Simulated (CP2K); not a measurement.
Two runs for the O K edge of 2-carboxyfuran. Run A: CP2K XAS_TDP, all-electron GAPW, PBEh(45%), aug-cc-pVDZ, TDA, no relativity. Run B differs in one setting.

First lines with a strength over 0.0015. A:

```
                  atom  energy (eV)  states  strength, one atom
      O1 (bonded to C)       527.04       1              0.0352
                             531.17       1              0.0028
                             532.04       1              0.0020
                             532.14       1              0.0033
                             532.80       1              0.0016
O3 (bonded to C and H)       530.22       1              0.0114
                             531.43       1              0.0199
                             533.26       1              0.0062
                             533.95       2              0.0061
                             534.07       1              0.0035
    O8 (bonded to 2 C)       530.15       1              0.0251
                             533.84       1              0.0024
                             533.87       1              0.0029
                             534.36       1              0.0072
                             534.57       1              0.0146
```

B:

```
                  atom  energy (eV)  states  strength, one atom
      O1 (bonded to C)       527.07       1              0.0351
                             532.41       1              0.0033
                             533.05       1              0.0075
                             534.53       1              0.0116
                             535.70       1              0.0076
O3 (bonded to C and H)       530.27       1              0.0113
                             531.88       1              0.0310
                             534.19       1              0.0023
                             534.72       1              0.0413
                             535.48       1              0.0025
    O8 (bonded to 2 C)       530.21       1              0.0248
                             534.10       1              0.0023
                             534.55       1              0.0228
                             535.07       1              0.0502
                             536.26       1              0.0020
```

Q: Which was it: GW2X switched on, the basis, the functional, scalar relativity switched on?

The basis (basis from aug-cc-pVDZ to 6-31G*; the lines alone don't name the new value). A basis moves diffuse and continuum lines far more than the leading valence line. Against PBEh(45%) in aug-cc-pVDZ, the leading lines move by +0.03 eV (O1, to 527.07), +0.05 eV (O3, to 530.27) and +0.06 eV (O8, to 530.21). The next line of O1 over the strength cut lies 5.34 eV higher, against 4.13.

What the underlying runs cost (CP2K, PBEh(45%), all-electron, C5H4O3, 12 atoms), all on 2 threads of Arm Neoverse N1, shared host:

| run | basis | wall time |
| --- | --- | --- |
| core-level spectrum | aug-cc-pVDZ | 3.3 min |
| core-level spectrum (altered settings) | 6-31G* | 94 s |

[Banner, clock and machine lines of the logs are left out without a mark of their own.]

[Logs are printed without paths, hosts, clocks, repeated set-up lines and the standing remarks that a program may print on its own settings, such as how far it seeks lower states.]

[Hosts, paths, dates, database ids (printed as entryN), source tags and the programs' standing remarks are cut or masked in the printed files.]
